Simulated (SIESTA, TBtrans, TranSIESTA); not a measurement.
# Green-function transport: two Rh(100) faces with their outer planes 3.2 Å apart, part 2 of 2

How does two Rh(100) faces with their outer planes 3.2 Å apart carry current as the voltage rises? The current runs along the third cell vector; the first and last atoms are layers of the leads.

SIESTA 5.4.2, TranSIESTA 5.4.2 and TBtrans 5.4.2; PBEsol, numerical atomic orbitals (DZP), PseudoDojo norm-conserving files converted to PSML; Green functions with half-infinite leads (the session's first sound run).

So far. Step 2 (One principal layer of the lead): SIESTA lists orbital radii in bohr. The longest on the lead's atoms, 7.24 bohr, is 3.83 Å, so two such orbitals overlap up to 7.66 Å; the nearest atoms of layers two apart are 9.76 Å apart. The projectors of the pseudopotentials let the Hamiltonian reach a little farther than the overlap. Step 3 (The junction at zero bias): The open region is not held to a fixed charge; it ends 2.1e-4 electron under neutrality, which is small.

### Step 4. T(E) at 0 V

This step: PBEsol, numerical atomic orbitals (DZP), PseudoDojo norm-conserving files converted to PSML; open system by non-equilibrium Green functions (TBtrans 5.4.2).

With the Hamiltonian fixed, the transmission follows on an energy grid along the real axis; no further self-consistency is needed.

The input, TBT.fdf:

```
TS.Voltage 0 eV
%block TBT.k
  18 0 0 0.0
  0 18 0 0.0
  0 0 1 0.0
%endblock TBT.k
%block TBT.Contour.line
  from -1.02 eV to 1.02 eV
  delta 0.04 eV
  method mid-rule
%endblock TBT.Contour.line
TBT.T.Bulk true
TBT.DOS.Gf true
TBT.T.Eig 0
TBT.Elecs.Eta 0.0001 eV
%include DEV.fdf
```

Launch:

```bash
OMP_NUM_THREADS=1 mpirun -n 4 tbtrans TBT.fdf > main.tbt0.out
```

What it wrote:

```text
[set-up: chosen lines alone; mixer, timer, moment and ruler lines and repeats of a warning are left out throughout]
                           *  WELCOME TO TBtrans  *
reinit: Reading from file TBT.fdf
reinit: System Label: DEV
tbt: Number of transport k-points = 164
tbt: Electronic temperature (reference)             =  300.0000 K
tbt: No applied bias
tbt:           >> Electrodes <<
tbt: >> Left
tbt:   Chemical shift                               =    0.000000 eV
tbt:   Electronic temperature                       =  300.000000 K
tbt:   Electrode self-energy imaginary Eta          =  0.1000E-03 eV
tbt: >> Right
tbt:   Chemical shift                               =    0.000000 eV
tbt:   Electronic temperature                       =  300.000000 K
tbt:   Electrode self-energy imaginary Eta          =  0.1000E-03 eV
ts:              >> TBtrans contour <<
 Left principal cell is perfect!
 Right principal cell is perfect!
Region (4): [A]-device
  [ 5 -- 8 ]
  [ 1 -- 4 ]
  [ 5 -- 7 ]
  [ 9 -- 12 ]
  [ 6 -- 8 ]
Region (3): [TRI] device region
tbt: [memory] sum of electrode and sparse: 5.216 MB
tbt: Estimated file size of DEV.TBT.nc: 7.380 MB
[...]
Currents (ensure entire Fermi function window):
Left -> Right, V [V] / I [A]:  0.00000     V /  0.00000     A
Left -> Right, V [V] / P [W]:  0.00000     V /  0.00000     W
```

It took 2 min on 4 MPI ranks of Arm Neoverse V1, shared host; peak memory 0.18 GiB.

Numbers from this step:

```
transmission at the Fermi level : 0.8074
open channels of the lead       : 2.220
conductance                     : 0.8230 G₀
conductance per area            : 8.69e14 S/m²
```

One spin. Transmission against energy, zero at the Fermi level:

```tsv
energy (eV)	transmission
-1.000	0.598
-0.920	0.596
-0.880	0.617
-0.800	0.562
-0.720	0.541
-0.640	0.576
-0.600	0.581
-0.520	0.566
-0.440	0.669
-0.360	0.687
-0.320	0.720
-0.240	0.741
-0.160	0.777
-0.120	0.796
-0.040	0.817
0.000	0.807
0.040	0.837
0.120	0.885
0.160	0.893
0.240	0.821
0.320	0.815
0.360	0.792
0.440	0.674
0.520	0.564
0.600	0.549
0.640	0.537
0.720	0.533
0.800	0.536
0.880	0.529
0.920	0.532
1.000	0.531
```

At the mean Fermi level; k in fractions of b1, b2. Transmission by k, the first 40 of 164 rows:

```tsv
k1	k2	weight	t
-0.4444	0	0.006173	0.7797
-0.3889	0	0.006173	0.03988
-0.3333	0	0.006173	1.109
-0.2778	0	0.006173	1.084
-0.2222	0	0.006173	1.146
-0.1667	0	0.006173	0.9194
-0.1111	0	0.006173	0.742
-0.05556	0	0.006173	1.104
0	0	0.003086	1.11
0.5	0	0.003086	0.8497
-0.4444	0.05556	0.006173	0.4052
-0.3889	0.05556	0.006173	0.892
-0.3333	0.05556	0.006173	1.118
-0.2778	0.05556	0.006173	1.086
-0.2222	0.05556	0.006173	1.136
-0.1667	0.05556	0.006173	0.9571
-0.1111	0.05556	0.006173	0.8657
-0.05556	0.05556	0.006173	1.054
0	0.05556	0.006173	1.104
0.05556	0.05556	0.006173	1.054
0.1111	0.05556	0.006173	0.8657
0.1667	0.05556	0.006173	0.9571
0.2222	0.05556	0.006173	1.136
0.2778	0.05556	0.006173	1.086
0.3333	0.05556	0.006173	1.118
0.3889	0.05556	0.006173	0.892
0.4444	0.05556	0.006173	0.4052
0.5	0.05556	0.006173	0.3405
-0.4444	0.1111	0.006173	1.239
-0.3889	0.1111	0.006173	0.9964
-0.3333	0.1111	0.006173	1.09
-0.2778	0.1111	0.006173	1.079
-0.2222	0.1111	0.006173	1.092
-0.1667	0.1111	0.006173	1.113
-0.1111	0.1111	0.006173	0.1462
-0.05556	0.1111	0.006173	0.8657
0	0.1111	0.006173	0.742
0.05556	0.1111	0.006173	0.8657
0.1111	0.1111	0.006173	0.1462
0.1667	0.1111	0.006173	1.113
```

Mulliken DOS an atom, one spin over height of the atomic layer and energy from the Fermi level.

Values in states/eV, 22 rows by 4 columns, each cell a mean:
```
0.23 0.19 0.19 0.23
0.23 0.19 0.19 0.23
0.36 0.29 0.29 0.36
0.62 0.43 0.43 0.62
0.77 0.59 0.59 0.77
1.15 0.96 0.96 1.15
1.18 1.05 1.05 1.18
1.14 0.98 0.98 1.14
1.07 1.02 1.02 1.07
0.88 0.94 0.94 0.88
0.82 1.00 1.00 0.82
0.67 0.92 0.92 0.67
0.65 1.00 1.00 0.65
0.55 0.89 0.89 0.55
0.61 0.98 0.98 0.61
0.63 1.07 1.07 0.63
0.66 1.46 1.46 0.66
0.53 0.91 0.91 0.53
0.59 0.89 0.89 0.59
0.63 0.89 0.89 0.63
0.69 0.92 0.92 0.69
0.66 0.77 0.77 0.66
```
Columns: height of the atomic layer (Å) from 8.62 to 15.6 (not evenly spaced); rows upwards: energy from the Fermi level (eV) from -1 to 1.

One spin. Open channels of the lead against energy, zero at the Fermi level:

```tsv
energy (eV)	open channels of the lead
-1.000	2.27
-0.960	2.27
-0.880	2.18
-0.840	2.11
-0.800	2.00
-0.720	2.06
-0.680	2.02
-0.640	1.99
-0.560	2.06
-0.520	2.09
-0.440	2.15
-0.400	2.07
-0.360	2.24
-0.280	2.11
-0.240	2.12
-0.200	2.10
-0.120	2.17
-0.080	2.20
-0.040	2.17
0.000	2.22
0.040	2.29
0.080	2.42
0.120	2.42
0.200	2.29
0.240	2.42
0.280	2.44
0.360	2.54
0.400	2.35
0.440	2.29
0.520	1.90
0.560	1.68
0.640	1.36
0.680	1.22
0.720	1.17
0.800	0.990
0.840	1.00
0.880	0.805
0.960	0.805
1.000	0.780
```

One spin; device region. Density of states, device against energy, zero at the Fermi level; read off at these points:

```tsv
energy (eV)	density of states, device (states/eV)
-1.000	2.80
-0.920	3.10
-0.800	3.18
-0.720	3.12
-0.600	2.79
-0.520	5.29
-0.440	3.59
-0.360	3.75
-0.320	2.76
-0.240	2.76
-0.160	3.65
-0.040	3.22
0.000	3.18
0.040	3.42
0.080	4.17
0.160	3.61
0.240	4.74
0.320	4.12
0.440	4.73
0.480	4.91
0.520	4.05
0.600	2.92
0.720	2.32
0.800	1.37
0.920	0.738
1.000	0.894
```

The conductance is 0.823 G0. By hand: With G0 = 2e²/h = 77.48 µS, G = 0.823 × 77.48 µS = 63.8 µS, a resistance of 15.7 kΩ a cell. Per area that is a resistance of 0.00115 Ω µm², or 0.728 fΩ m² once the contact resistance of the lead's 2.241 channels (thermal mean) is taken off.

### Step 5. Self-consistent junction under bias

This step: PBEsol, numerical atomic orbitals (DZP), PseudoDojo norm-conserving files converted to PSML; open system by non-equilibrium Green functions (TranSIESTA 5.4.2).

The lower lead's level is set to +0.125 eV and the upper one's to -0.125 eV. The run starts from the density of the voltage before, since a large jump in bias often fails to converge.

The input, DEV.fdf:

```
SystemLabel DEV
NumberOfAtoms 12
NumberOfSpecies 1
%block ChemicalSpeciesLabel
  1 45 Rh
%endblock ChemicalSpeciesLabel
LatticeConstant 1.0 Ang
%block LatticeVectors
  2.708219 0.000000 0.000000
  0.000000 2.708219 0.000000
  0.000000 0.000000 24.265000
%endblock LatticeVectors
AtomicCoordinatesFormat Ang
%block AtomicCoordinatesAndAtomicSpecies
  0.000000 0.000000 0.957500 1
  1.354109 1.354109 2.872500 1
  0.000000 0.000000 4.787500 1
  1.354109 1.354109 6.702500 1
  0.000000 0.000000 8.617500 1
  1.354109 1.354109 10.532500 1
  0.000000 0.000000 13.732500 1
  1.354109 1.354109 15.647500 1
  0.000000 0.000000 17.562500 1
  1.354109 1.354109 19.477500 1
  0.000000 0.000000 21.392500 1
  1.354109 1.354109 23.307500 1
%endblock AtomicCoordinatesAndAtomicSpecies
XC.Functional GGA
XC.Authors PBEsol
PAO.BasisSize DZP
PAO.EnergyShift 0.01 Ry
PAO.SplitNorm 0.15
Mesh.Cutoff 300 Ry
ElectronicTemperature 300 K
Spin non-polarized
MaxSCFIterations 120
SCF.MustConverge true
SCF.DM.Tolerance 0.002
SCF.H.Tolerance 0.03 eV
TS.SCF.DM.Tolerance 0.0001
TS.SCF.H.Tolerance 3.675e-04 Ry
SCF.Mixer.Method Pulay
SCF.Mixer.Weight 0.05
SCF.Mixer.History 4
WriteMullikenPop 1
%block kgrid.MonkhorstPack
  10 0 0 0.0
  0 10 0 0.0
  0 0 2 0.0
%endblock kgrid.MonkhorstPack
%block TS.Elecs
  Left
  Right
%endblock TS.Elecs
%block TS.Elec.Left
  HS ELEC.TSHS
  DM-init bulk
  chemical-potential Left
  semi-inf-direction -A3
  electrode-position 1
  bulk true
  Eta 0.0001 eV
  Out-of-core true
  tbt.Out-of-core false
%endblock TS.Elec.Left
%block TS.Elec.Right
  HS ELEC.TSHS
  DM-init bulk
  chemical-potential Right
  semi-inf-direction +A3
  electrode-position end -1
  bulk true
  Eta 0.0001 eV
  Out-of-core true
  tbt.Out-of-core false
%endblock TS.Elec.Right
%block TS.ChemPots
  Left
  Right
%endblock TS.ChemPots
%block TS.ChemPot.Left
  mu V/2
  contour.eq
    begin
      C-Left
      T-Left
    end
%endblock TS.ChemPot.Left
%block TS.Contour.C-Left
  part circle
  from -100.0 eV + V/2 to -10 kT + V/2
  points 40
  method g-legendre
%endblock TS.Contour.C-Left
%block TS.Contour.T-Left
  part tail
  from prev to inf
  points 10
  method g-fermi
%endblock TS.Contour.T-Left
%block TS.ChemPot.Right
  mu -V/2
  contour.eq
    begin
      C-Right
      T-Right
    end
%endblock TS.ChemPot.Right
%block TS.Contour.C-Right
  part circle
  from -100.0 eV - V/2 to -10 kT - V/2
  points 40
  method g-legendre
%endblock TS.Contour.C-Right
%block TS.Contour.T-Right
  part tail
  from prev to inf
  points 10
  method g-fermi
%endblock TS.Contour.T-Right
TS.Elecs.Neglect.Principal true
TS.Contours.Eq.Pole 2.5 eV
%block TS.Contours.nEq
  neq
%endblock TS.Contours.nEq
%block TS.Contour.nEq.neq
  part line
  from -|V|/2 - 5 kT to |V|/2 + 5 kT
  delta 0.02 eV
  method mid-rule
%endblock TS.Contour.nEq.neq
Diag.ParallelOverK true
SaveElectrostaticPotential true
DM.UseSaveDM true
SolutionMethod transiesta
TS.Voltage 0.25 eV
TS.SCF.dQ.Converge false
TS.Contours.nEq.Eta 0.005 eV
```

Launch:

```bash
OMP_NUM_THREADS=1 mpirun -n 4 siesta DEV.fdf > main.scf0.25.out
```

What it wrote:

```text
[set-up: chosen lines alone; mixer, timer, moment and ruler lines and repeats of a warning are left out throughout]
                           *  WELCOME TO SIESTA  *
reinit: Reading from file DEV.fdf
reinit: System Label: DEV
Semicore shell(s) with  8 electrons included in the valence for Rh
# WARNING: This information might be incomplete!
siesta: System type = bulk
initatomlists: Number of atoms, orbitals, and projectors:     12   228   216
redata: Spin configuration                          = none
redata: Mesh Cutoff                                 =   300.0000 Ry
redata: Max. number of SCF Iter                     =      120
Total number of electrons:   204.000000
siesta: k-grid: Number of k-points = 116
Electrode: Left has very few k-points in the semi-infinite direction, at least 20 is recommended.
ts: Voltage                                         =    0.2500 Volts
ts: Electronic temperature                          =  300.000000 K
ts: Solution method                                 =    BTD
ts:           >> Electrodes <<
ts: >> Left
ts:   Semi-infinite direction for electrode         = negative wrt. E3
ts:   Chemical shift                                =    0.125000 eV
ts:   Electronic temperature                        =  300.000000 K
ts:   Bulk H, S in electrode region                 =    T
ts: >> Right
ts:   Semi-infinite direction for electrode         = positive wrt. E3
ts:   Chemical shift                                =   -0.125000 eV
ts:   Electronic temperature                        =  300.000000 K
ts:   Bulk H, S in electrode region                 =    T
ts:            >> Residual contour <<
ts:    Number of poles                              =   16
ts:    Number of poles                              =   16
ts:          >> Equilibrium contour <<
ts:         >> non-Equilibrium contour <<
 Left principal cell is perfect!
 Right principal cell is perfect!
Attempting to read DM, EDM from TSDE file... Succeeded...
                     *  WELCOME TO TRANSIESTA  *
InitMesh: MESH = 30 x 30 x 256 = 230400
InitMesh: Mesh cutoff (required, used) =   300.000   307.625 Ry
[...]
transiesta: Charge distribution, target =    204.00000
Total charge                  [Q]  :    204.00007
Device                        [D]  :     67.24372
Left                          [E1] :    67.23714
Left                 / device [C1] :     0.75960
Right                         [E2] :    67.23714
Right                / device [C2] :     0.75960
Other                         [O]  :      0.76286
Excess charge                [dQ]  :  7.24739E-05
ts-q:         D        E1        C1        E2        C2         dQ
ts-q:    87.204    67.237     0.895    67.237   -40.315 -0.210E+02
[...]
iscf     Eharris(eV)        E_KS(eV)     FreeEng(eV)     dDmax    Ef(eV) dHmax(eV)
ts-scf:    1   -13087.272443   -38429.261066   -38429.261066 14.460773 -4.075155**********
ts-q:   106.086    67.237   -34.622    67.237     2.124  0.483E+01
ts-scf:    2    38683.194885   -27193.887594   -27193.887594239.627079 -4.075155**********
[... further lines left out ...]
ts-scf:  118   -45275.932514   -44557.098878   -44557.098878438.767710 -4.075155800.423221
ts-q:   168.875    67.237     0.897    67.237  -198.350 -0.973E+02
ts-scf:  119   634857.815867   149093.930478   149093.930478********** -4.075155**********
ts-q:   105.856    67.237     0.564    67.237   -62.021 -0.244E+02
ts-scf:  120  -131582.689920   -31063.577278   -31063.577278763.882991 -4.075155**********
SCF_NOT_CONV: SCF did not converge in maximum number of steps (required).
[...]
Stopping Program from Node:    3
```

Wall time 22 min (4 MPI ranks); peak memory 0.79 GiB.

No converged result was reached; the numbers in the log don't describe the system.

Under bias the cycle did not settle; smaller steps in voltage or gentler mixing are the usual cure. The sweep ends here.

### Step 6. What came out

```
conductance, first run : 0.823 G₀
```

In words: The zero-bias conductance is 0.823 G0; for this first case no current-voltage curve was obtained, because fewer than two biased runs ended. The junction passes 37 % of what the lead's channels allow. The geometry stands as built, unrelaxed. The transverse mesh and the energy step were not refined, so the conductance is not shown to be converged. TranSIESTA warns that the electrodes have fewer than the 20 k-points along the current that it recommends. Of the session's 12 records, 8 are not shown: repeated electrode runs and relaxations, cycles of the same form as earlier ones, some side tests of settings, or summaries that rest on unsound runs.

[Logs are printed without paths, hosts, clocks, repeated set-up lines and the standing remarks that a program may print on its own settings, such as how far it seeks lower states.]

[Hosts, paths, dates, database ids (printed as entryN), source tags and the programs' standing remarks are cut or masked in the printed files.]

[The hand estimate by Mott's formula is printed only where it lies within 25 % of the full integral.]
